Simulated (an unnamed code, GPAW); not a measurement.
# NO/Al(111): work function by functional and basis

How far do functional and basis move the work function of NO/Al(111)?

Program: GPAW 26.7.0 and the unnamed code. Level of theory: unnamed-code plane waves; slab in vacuum with a dipole correction, relaxation; PAW set soft_1, in the first sound run; inputs show where later runs differ. Results are calculated unless marked as measured.

Report form: the programs' logs are mostly left out.

## (1) The starting structure

The cell holds 20 atoms: 16 Al, 2 N and 2 O. Its edges and angles: a = 5.728 Å, b = 5.728 Å, c = 23.474 Å, α = 90.0°, β = 90.0°, γ = 60.0°. Vacuum lies along c.

## (2) Relaxation

Forces are removed first; all later runs use this geometry. The lowest 8 atoms are held at bulk positions and keep their forces.

Input file input.yaml:

```yaml
crystal:
  lattice:
    - [5.7275649276, 0.0, 0.0]
    - [2.8637824638, 4.9602167291, 0.0]
    - [0.0, 0.0, 23.4739021314]
  atoms:
    - { symbol: Al, position: [0.0, 0.0, 0.2982035096] }
    - { symbol: Al, position: [0.1666666666, 0.1666666666, 0.3978149239] }
    - { symbol: Al, position: [0.3333333334, 0.3333333334, 0.4974263382] }
    - { symbol: Al, position: [0.0, 0.0, 0.5970377525] }
    - { symbol: Al, position: [0.0, 0.5, 0.2982035096] }
    - { symbol: Al, position: [0.1666666667, 0.6666666666, 0.3978149239] }
    - { symbol: Al, position: [0.3333333334, 0.8333333334, 0.4974263382] }
    - { symbol: Al, position: [0.0, 0.5, 0.5970377525] }
    - { symbol: Al, position: [0.5, 0.0, 0.2982035096] }
    - { symbol: Al, position: [0.6666666666, 0.1666666666, 0.3978149239] }
    - { symbol: Al, position: [0.8333333334, 0.3333333334, 0.4974263382] }
    - { symbol: Al, position: [0.5, 0.0, 0.5970377525] }
    - { symbol: Al, position: [0.5, 0.5, 0.2982035096] }
    - { symbol: Al, position: [0.6666666666, 0.6666666666, 0.3978149239] }
    - { symbol: Al, position: [0.8333333333, 0.8333333334, 0.4974263382] }
    - { symbol: Al, position: [0.5, 0.5, 0.5970377525] }
    - { symbol: "N", position: [0.25, 0.0, 0.6515278988] }
    - { symbol: "N", position: [0.75, 0.0, 0.6515278988] }
    - { symbol: O, position: [0.25, 0.0, 0.7017964904] }
    - { symbol: O, position: [0.75, 0.0, 0.7017964904] }
kpoints:
  mp_grid: { grid: [7, 7, 1] }
hamiltonian:
  xc: pbe
  pseudopotentials: { kind: paw, paw: { folder: soft_1 } }
scf:
  occupations: { method: fermi_dirac, width: 0.1 }
efield:
  axis: 3
  dipole_correction: true
  ramp_width: 0.05
relax:
  f_tol: 0.02
  max_steps: 60
  constraints: [{ sites: [0, 1, 4, 5, 8, 9, 12, 13] }]
output:
  write_potential: true
  write_density: true
  volumetric_format: npy
```

Launch:

```
$ dft run input.yaml --threads 4 --pin off --max-ram 8192MiB --backend cpu --events-out ev --progress --plain --runs-dir out
```

It took 5.1 min on 4 threads of Arm Neoverse V1, shared host; peak memory 1.4 GiB; 20 min of CPU time.

The steps of the relaxation:

```csv
step,energy less that of the first step (eV),largest force component (eV/Å)
1,0.0000,4.0782
2,-0.4003,0.3365
3,-0.4368,0.4640
4,-0.4448,0.3491
5,-0.4544,0.0463
6,-0.4544,0.0449
7,-0.4532,0.1170
8,-0.4556,0.0254
9,-0.4567,0.0297
10,-0.4594,0.0370
11,-0.4657,0.0670
12,-0.4765,0.0779
13,-0.4956,0.1461
14,-0.5341,0.1749
15,-0.6071,0.2398
16,-0.7055,0.4964
17,-0.6533,1.1246
18,-0.7508,0.1167
19,-0.7525,0.1150
20,-0.7566,0.0290
21,-0.7568,0.0216
22,-0.7571,0.0166
```

Relaxation steps 7, 17 were tried and not accepted.

The run keeps the 4 symmetry operations that it works with, so distortions that break them were not tested.

The atoms that moved most (Å):

```csv
atom,dx,dy,dz,length
O19,0.000,-1.283,0.002,1.283
O20,0.000,-1.283,0.002,1.283
N17,0.000,-1.078,-0.061,1.079
N18,0.000,-1.078,-0.061,1.079
Al8,0.000,-0.170,-0.108,0.201
Al16,0.000,-0.170,-0.108,0.201
Al12,0.000,-0.060,0.155,0.166
Al4,0.000,-0.060,0.155,0.166
```

Final coordinates:

```cif
data_structure
_symmetry_space_group_name_H-M 'P 1'
_symmetry_Int_Tables_number 1
_cell_length_a 5.7276
_cell_length_b 5.7276
_cell_length_c 23.4739
_cell_angle_alpha 90.000
_cell_angle_beta 90.000
_cell_angle_gamma 60.000
_cell_volume 666.89
loop_
_atom_site_label
_atom_site_type_symbol
_atom_site_fract_x
_atom_site_fract_y
_atom_site_fract_z
_atom_site_occupancy
Al1 Al 0.00000 0.00000 0.29820 1
Al2 Al 0.16667 0.16667 0.39781 1
Al3 Al 0.33366 0.33267 0.49351 1
Al4 Al 0.00607 0.98785 0.60364 1
Al5 Al 0.00000 0.50000 0.29820 1
Al6 Al 0.16667 0.66667 0.39781 1
Al7 Al 0.32978 0.84043 0.50138 1
Al8 Al 0.01710 0.46581 0.59242 1
Al9 Al 0.50000 0.00000 0.29820 1
Al10 Al 0.66667 0.16667 0.39781 1
Al11 Al 0.83366 0.33267 0.49351 1
Al12 Al 0.50607 0.98785 0.60364 1
Al13 Al 0.50000 0.50000 0.29820 1
Al14 Al 0.66667 0.66667 0.39781 1
Al15 Al 0.82978 0.84043 0.50138 1
Al16 Al 0.51710 0.46581 0.59242 1
N17 N 0.35863 0.78275 0.64895 1
N18 N 0.85863 0.78275 0.64895 1
O19 O 0.37932 0.74136 0.70188 1
O20 O 0.87932 0.74136 0.70188 1
```

Numbers from this step:

```
free energy             : -10496.1725 eV
smearing term TS        : 0.3178 eV
symmetry operations     : 4
upper work function     : 6.371 eV
lower work function     : 4.049 eV
dipole along the normal : -0.3646 e·Å
dipole field            : -0.09892 V/Å
vacuum level above      : 6.973 eV
vacuum level below      : 4.651 eV
```

The electrostatic potential energy of an electron (with the applied field's), less the Fermi level, planar mean oscillates, so the rows of the table below give means over windows of 2.35 Å about each position, cut where the curve ends. Its maxima inside the range that stand out by 2 % of the span (Å: eV): 7.0: -5.41, 8.2: -0.516, 9.4: -5.59, 10.6: -0.599, 11.7: -5.66, 12.9: -0.597, 15.8: 1.08, 20.8: 6.37. Its minima: 6.6: -6.03, 7.3: -6.11, 8.9: -6.17, 9.7: -6.23, 11.3: -6.06, 12.0: -6.05, 14.4: -6.23, 16.3: 0.335.

The electrostatic potential energy of an electron (with the applied field's), less the Fermi level, planar mean by z; means over each step:

z (Å), electrostatic potential energy of an electron (with the applied field's), less the Fermi level, planar mean (eV) and a bar from the least value:
```
     1.18       4.19 ########################
     3.53       4.02 #######################
     5.88      -0.47 ##########
     8.23      -4.10 
    10.58      -4.13 
    12.93      -4.07 
    15.28      -2.89 ####
    17.63       5.13 ##########################
    19.98       6.37 ##############################
    22.33       6.28 ##############################
```

The valence density, planar mean by z:

z (Å), valence density, planar mean (e/Å³) and a bar:
```
        2      0.000 
        3      0.000 
        4      0.001 
        5      0.012 #
        6      0.104 ########
        7      0.184 #############
        8      0.176 #############
        9      0.182 #############
       10      0.184 #############
       11      0.182 #############
       12      0.181 #############
       13      0.176 #############
       14      0.183 #############
       15      0.410 ##############################
       16      0.254 ###################
       17      0.165 ############
       18      0.003 
       19      0.000 
       20      0.000
```

The relaxation lowered the energy of the cell by 0.757 eV.

## (3) Plane waves, PBE

With the geometry fixed, the planar mean of the potential gives the vacuum level on each side.

This step: GPAW, PAW setups; slab in vacuum (GPAW 26.7.0).

Input file run.py:

```python
import json
import numpy as np
from ase import Atoms
from gpaw import GPAW, PW

slab = Atoms(
    ['Al', 'Al', 'Al', 'Al', 'Al', 'Al', 'Al', 'Al', 'Al', 'Al', 'Al', 'Al', 'Al', 'Al', 'Al', 'Al', 'N', 'N', 'O', 'O'],
    positions=[
        [0.00000, 0.00000, 7.00000],
        [1.43189, 0.82670, 9.33827],
        [2.86378, 1.65013, 11.58471],
        [-0.00000, -0.06025, 14.16973],
        [1.43189, 2.48011, 7.00000],
        [2.86378, 3.30681, 9.33827],
        [4.29567, 4.16872, 11.76926],
        [1.43189, 2.31050, 13.90640],
        [2.86378, 0.00000, 7.00000],
        [4.29567, 0.82670, 9.33827],
        [5.72756, 1.65013, 11.58471],
        [2.86378, -0.06025, 14.16973],
        [4.29567, 2.48011, 7.00000],
        [5.72756, 3.30681, 9.33827],
        [7.15946, 4.16872, 11.76926],
        [4.29567, 2.31050, 13.90640],
        [1.43189, -1.07762, 15.23336],
        [4.29567, -1.07762, 15.23336],
        [1.43189, -1.28292, 16.47590],
        [4.29567, -1.28292, 16.47590]],
    cell=[[5.72756, 0.0, 0.0], [2.86378, 4.96022, 0.0], [0.0, 0.0, 23.4739]],
    pbc=[True, True, False])

slab.calc = GPAW(mode=PW(500), xc='PBE', kpts={'size': (7, 7, 1), 'gamma': True},
                 occupations={'name': 'fermi-dirac', 'width': 0.1}, nbands='200%',
                 convergence={'density': 1e-05}, maxiter=200,
                 poissonsolver={'dipolelayer': 'xy'},
                 symmetry={'tolerance': 1e-3}, txt='slab.txt')
result = {}
energy = slab.get_potential_energy()
fermi = slab.calc.get_fermi_level()
v = slab.calc.get_electrostatic_potential().mean((0, 1)) - fermi
n = slab.calc.get_pseudo_density().mean((0, 1))
L = slab.cell[2, 2]
z = np.arange(len(v)) * L / len(v)
low, high = slab.positions[:, 2].min(), slab.positions[:, 2].max()
below, above = np.interp([low - 4.8, high + 4.8], z, v)
slopes = [np.interp(x, z, np.gradient(v, z)) for x in (low - 4.8, high + 4.8)]
eps = np.array([[slab.calc.get_eigenvalues(k, s) for k in range(len(slab.calc.get_ibz_k_points()))]
                for s in range(slab.calc.get_number_of_spins())]) - fermi
top, bottom = eps[eps < 0].max(), eps[eps > 0].min()
dipole = slab.get_dipole_moment()[2]
print(f'energy {energy:.4f} eV, Fermi level {fermi:.4f} eV, dipole {dipole:.5f} e A')
print(f'potential 4.8 A off the faces, from the Fermi level: lower {below:.4f} eV, upper {above:.4f} eV')
print(f'slope of the potential there: lower {slopes[0]:.5f}, upper {slopes[1]:.5f} eV/A')
print(f'nearest levels on the mesh: {top:.4f} and {bottom:.4f} eV')
print('magnetic moment', round(slab.get_magnetic_moment(), 3))
result.update(energy=energy, fermi=fermi, dipole=dipole, below=below, above=above, slopes=slopes, edges=[top, bottom],
              z=z.tolist(), v=v.tolist(), n=n.tolist(), positions=slab.positions.tolist(),
              forces=slab.get_forces(apply_constraint=False).tolist(), moments=slab.get_magnetic_moments().tolist())
json.dump(result, open('result.json', 'w'))
```

Launch:

```
$ OMP_NUM_THREADS=1 OPENBLAS_NUM_THREADS=1 python run.py
```

This step gave:

* dipole along the normal: -0.3623 e·Å
* levels nearest the Fermi level on the mesh: -2.56e-4, 0.01718 eV from the Fermi level
* upper work function: 6.359 eV
* lower work function: 4.053 eV

The electrostatic potential energy of an electron (without an applied field's), less the Fermi level, planar mean oscillates, so the rows of the table below give means over windows of 1 Å about each position, cut where the curve ends. Its maxima inside the range that stand out by 2 % of the span (Å: eV): 8.2: -0.492, 10.5: -0.546, 12.9: -0.536, 14.8: -5.29, 16.0: 1.61, 22.9: 6.36. Its minima: 7.0: -15.8, 9.3: -15.9, 11.6: -15.5, 14.1: -15.2, 15.2: -6.80, 16.4: -2.08.

Electrostatic potential energy of an electron (without an applied field's), less the Fermi level, planar mean against z; means over each step:

z (Å), electrostatic potential energy of an electron (without an applied field's), less the Fermi level, planar mean (eV) and a bar from the least value:
```
        0        4.5 ###########################
        1        4.1 ##########################
        2        4.1 ##########################
        3        4.0 ##########################
        4        4.0 ##########################
        5        3.6 ##########################
        6       -0.9 ###################
        7      -12.6 
        8       -2.3 ################
        9      -10.4 ###
       10       -5.9 ###########
       11       -5.7 ###########
       12      -10.5 ###
       13       -2.3 ################
       14      -12.5 
       15       -6.0 ##########
       16        0.0 ####################
       17        3.5 #########################
       18        6.3 ##############################
       19        6.4 ##############################
       20        6.4 ##############################
       21        6.4 ##############################
       22        6.4 ##############################
       23        6.2 ##############################
```

The pseudo valence density, planar mean oscillates, so the rows of the table below give means over windows of 1 Å about each position, cut where the curve ends. Its maxima inside the range that stand out by 2 % of the span (Å: e/Å³): 6.6: 0.190, 7.5: 0.198, 8.8: 0.202, 10.0: 0.198, 11.1: 0.196, 12.2: 0.198, 13.5: 0.191, 15.0: 0.419, 16.5: 0.493. Its minima: 6.9: 0.147, 8.1: 0.176, 9.4: 0.142, 10.5: 0.178, 11.6: 0.146, 13.0: 0.177, 13.9: 0.158, 15.8: 0.229.

Pseudo valence density, planar mean against z; means over each step:

```csv
z (Å),"pseudo valence density, planar mean (e/Å³)"
2,9.7e-6
3,1.1e-4
4,0.00132
5,0.0160
6,0.109
7,0.172
8,0.184
9,0.177
10,0.185
11,0.184
12,0.176
13,0.183
14,0.185
15,0.357
16,0.320
17,0.210
18,0.00554
19,1.1e-4
20,3.5e-6
```

Force by atom:

```csv
atom,x (eV/Å),y (eV/Å),z (eV/Å),size
Al1,0.000,0.088,-0.044,0.098
Al2,0.000,-0.110,-0.113,0.158
Al3,0.000,-0.004,0.002,0.005
Al4,0.000,0.067,-0.075,0.100
Al5,0.000,-0.072,-0.033,0.079
Al6,0.000,0.090,0.174,0.195
Al7,0.000,0.007,0.005,0.008
Al8,0.000,-0.048,-0.039,0.062
Al9,0.000,0.088,-0.044,0.098
Al10,0.000,-0.110,-0.113,0.158
Al11,0.000,-0.004,0.002,0.004
Al12,0.000,0.067,-0.075,0.100
Al13,0.000,-0.072,-0.033,0.079
Al14,0.000,0.090,0.174,0.195
Al15,0.000,0.007,0.005,0.008
Al16,0.000,-0.048,-0.039,0.062
N17,0.000,-0.065,0.395,0.400
N18,0.000,-0.065,0.395,0.400
O19,0.000,0.046,-0.282,0.286
O20,0.000,0.046,-0.282,0.286
```

The potential is flat to 1.0e-3 eV/Å where it is read, so the vacuum is wide enough. The geometry is the other program's minimum; here the largest force on a free atom is 0.40 eV/Å.

## (4) Self-consistent run: xc = "LDA"

The same geometry under LDA, to see how far the functional moves the levels against the vacuum.

Changes to run.py since step 3:

```diff
@@ -31,3 +31,3 @@
 
-slab.calc = GPAW(mode=PW(500), xc='PBE', kpts={'size': (7, 7, 1), 'gamma': True},
+slab.calc = GPAW(mode=PW(500), xc='LDA', kpts={'size': (7, 7, 1), 'gamma': True},
                  occupations={'name': 'fermi-dirac', 'width': 0.1}, nbands='200%',
```

This step gave:

| Quantity | Value |
| --- | --- |
| dipole along the normal | -0.3813 e·Å |
| levels nearest the Fermi level on the mesh | -0.005353, 0.01095 eV from the Fermi level |
| upper work function | 6.648 eV |
| lower work function | 4.221 eV |

Electrostatic potential energy of an electron (without an applied field's), less the Fermi level, planar mean against z:

```csv
z (Å),"electrostatic potential energy of an electron (without an applied field's), less the Fermi level, planar mean (eV)"
0.0,5.44
0.5,4.22
1.0,4.22
1.5,4.22
2.0,4.22
2.5,4.22
3.0,4.22
3.5,4.21
4.0,4.19
4.5,4.12
5.0,3.85
5.5,2.95
6.0,0.106
6.5,-7.43
7.0,-15.5
7.5,-7.51
8.0,-0.812
8.5,-2.09
9.0,-11.1
9.5,-14.5
10.0,-4.53
10.5,-0.400
11.0,-4.36
11.5,-13.9
12.0,-11.3
12.5,-2.33
13.0,-0.754
13.5,-7.03
14.0,-14.9
14.5,-8.97
15.0,-5.50
15.5,-2.19
16.0,1.77
16.5,-1.60
17.0,4.83
17.5,6.41
18.0,6.61
18.5,6.64
19.0,6.65
19.5,6.65
20.0,6.65
20.5,6.65
21.0,6.65
21.5,6.65
22.0,6.65
22.5,6.65
23.0,6.65
```

The pseudo valence density, planar mean oscillates, so the rows of the table below give means over windows of 1 Å about each position, cut where the curve ends. Its maxima inside the range that stand out by 2 % of the span (Å: e/Å³): 6.6: 0.191, 7.5: 0.200, 8.8: 0.203, 10.0: 0.199, 11.1: 0.197, 12.2: 0.199, 13.5: 0.192, 15.0: 0.418, 16.5: 0.492. Its minima: 6.9: 0.146, 8.1: 0.174, 9.4: 0.141, 10.5: 0.176, 11.6: 0.146, 13.0: 0.175, 13.9: 0.159, 15.8: 0.230.

Table of pseudo valence density, planar mean by z; means over each step:

```csv
z (Å),"pseudo valence density, planar mean (e/Å³)"
2,9.2e-6
3,1.1e-4
4,0.00136
5,0.0161
6,0.109
7,0.172
8,0.183
9,0.177
10,0.185
11,0.184
12,0.176
13,0.182
14,0.186
15,0.357
16,0.320
17,0.210
18,0.00561
19,1.1e-4
20,3.2e-6
```

Force by atom:

```csv
atom,x (eV/Å),y (eV/Å),z (eV/Å),size
Al1,0.00,0.09,0.10,0.13
Al2,0.00,-0.10,-0.10,0.14
Al3,0.00,-0.01,-0.02,0.02
Al4,0.00,-0.12,0.12,0.17
Al5,0.00,-0.07,0.10,0.13
Al6,0.00,0.08,0.17,0.18
Al7,0.00,0.02,0.03,0.04
Al8,0.00,0.08,0.05,0.09
Al9,0.00,0.09,0.10,0.13
Al10,0.00,-0.10,-0.10,0.14
Al11,0.00,-0.01,-0.02,0.02
Al12,0.00,-0.12,0.12,0.17
Al13,0.00,-0.07,0.10,0.13
Al14,0.00,0.08,0.17,0.18
Al15,0.00,0.02,0.03,0.04
Al16,0.00,0.08,0.05,0.09
N17,0.00,-0.15,0.82,0.83
N18,0.00,-0.15,0.82,0.83
O19,0.00,0.19,-1.27,1.28
O20,0.00,0.19,-1.27,1.28
```

The upper face's work function is 6.648 eV, against 6.359 eV in the first plane-wave PBE run at this geometry.

## (5) Self-consistent run: xc = "revPBE"

The same geometry under revPBE, to see how far the functional moves the levels against the vacuum.

Changes to run.py since step 4:

```diff
@@ -31,3 +31,3 @@
 
-slab.calc = GPAW(mode=PW(500), xc='LDA', kpts={'size': (7, 7, 1), 'gamma': True},
+slab.calc = GPAW(mode=PW(500), xc='revPBE', kpts={'size': (7, 7, 1), 'gamma': True},
                  occupations={'name': 'fermi-dirac', 'width': 0.1}, nbands='200%',
```

This step gave:

- dipole along the normal: -0.3558 e·Å
- levels nearest the Fermi level on the mesh: -0.007298, 7.88e-4 eV from the Fermi level
- upper work function: 6.243 eV
- lower work function: 3.978 eV

The upper face's work function is 6.243 eV, against 6.359 eV in the first plane-wave PBE run at this geometry.

## (6) OptPBE vdW: xc = "optPBE-vdW"

The same geometry under optPBE-vdW, to see how far the functional moves the levels against the vacuum (the van der Waals functionals take revPBE setups).

Changes to run.py since step 5:

```diff
@@ -31,3 +31,3 @@
 
-slab.calc = GPAW(mode=PW(500), xc='revPBE', kpts={'size': (7, 7, 1), 'gamma': True},
+slab.calc = GPAW(mode=PW(500), xc='optPBE-vdW', kpts={'size': (7, 7, 1), 'gamma': True},
                  occupations={'name': 'fermi-dirac', 'width': 0.1}, nbands='200%',
```

This step gave:

- dipole along the normal: -0.3869 e·Å
- levels nearest the Fermi level on the mesh: -0.001117, 0.01395 eV from the Fermi level
- upper work function: 6.639 eV
- lower work function: 4.176 eV

The electrostatic potential energy of an electron (without an applied field's), less the Fermi level, planar mean oscillates, so the rows of the table below give means over windows of 1 Å about each position, cut where the curve ends. Its maxima inside the range that stand out by 2 % of the span (Å: eV): 8.2: -0.558, 10.5: -0.603, 12.9: -0.594, 14.8: -5.25, 16.0: 1.74, 22.9: 6.64. Its minima: 7.0: -15.8, 9.3: -15.9, 11.6: -15.5, 14.1: -15.2, 15.2: -6.73, 16.4: -1.88.

Table of electrostatic potential energy of an electron (without an applied field's), less the Fermi level, planar mean by z; means over each step:

```csv
z (Å),"electrostatic potential energy of an electron (without an applied field's), less the Fermi level, planar mean (eV)"
0,4.64
1,4.18
2,4.18
3,4.17
4,4.12
5,3.65
6,-0.849
7,-12.6
8,-2.40
9,-10.5
10,-5.89
11,-5.69
12,-10.5
13,-2.32
14,-12.5
15,-5.93
16,0.134
17,3.76
18,6.57
19,6.64
20,6.64
21,6.64
22,6.64
23,6.49
```

The upper face's work function is 6.639 eV, against 6.359 eV in the first plane-wave PBE run at this geometry.

## (7) Real-space grid: mode = "fd"

A real-space grid is a second complete basis, so it checks the plane-wave result.

Changes to run.py since step 6:

```diff
@@ -3,3 +3,3 @@
 from ase import Atoms
-from gpaw import GPAW, PW
+from gpaw import GPAW
 
@@ -31,3 +31,3 @@
 
-slab.calc = GPAW(mode=PW(500), xc='optPBE-vdW', kpts={'size': (7, 7, 1), 'gamma': True},
+slab.calc = GPAW(mode='fd', h=0.18, xc='PBE', kpts={'size': (7, 7, 1), 'gamma': True},
                  occupations={'name': 'fermi-dirac', 'width': 0.1}, nbands='200%',
```

Numbers from this step:

```
dipole along the normal                    : -0.3678 e·Å
levels nearest the Fermi level on the mesh : -0.006591, 0.01456 eV from the Fermi level
upper work function                        : 6.393 eV
lower work function                        : 4.050 eV
```

Table of electrostatic potential energy of an electron (without an applied field's), less the Fermi level, planar mean by z:

```csv
z (Å),"electrostatic potential energy of an electron (without an applied field's), less the Fermi level, planar mean (eV)"
0.0,5.22
0.5,4.05
1.0,4.05
1.5,4.05
2.0,4.05
2.5,4.05
3.0,4.05
3.5,4.04
4.0,4.02
4.5,3.95
5.0,3.69
5.5,2.81
6.0,-0.0520
6.5,-7.61
7.0,-15.8
7.5,-7.73
8.0,-0.964
8.5,-2.27
9.0,-11.3
9.5,-14.7
10.0,-4.73
10.5,-0.554
11.0,-4.57
11.5,-14.2
12.0,-11.6
12.5,-2.53
13.0,-0.913
13.5,-7.25
14.0,-15.1
14.5,-9.18
15.0,-5.68
15.5,-2.41
16.0,1.56
16.5,-1.80
17.0,4.59
17.5,6.16
18.0,6.36
18.5,6.39
19.0,6.39
19.5,6.39
20.0,6.39
20.5,6.39
21.0,6.39
21.5,6.39
22.0,6.39
22.5,6.39
23.0,6.39
```

The upper face's work function is 6.393 eV, against 6.359 eV in the first plane-wave PBE run at this geometry.

(Part 1 of 2 ends here.)

[Logs are printed without paths, hosts, clocks, repeated set-up lines and the standing remarks that a program may print on its own settings, such as how far it seeks lower states.]

[Hosts, paths, dates, database ids (printed as entryN), source tags and the programs' standing remarks are cut or masked in the printed files.]
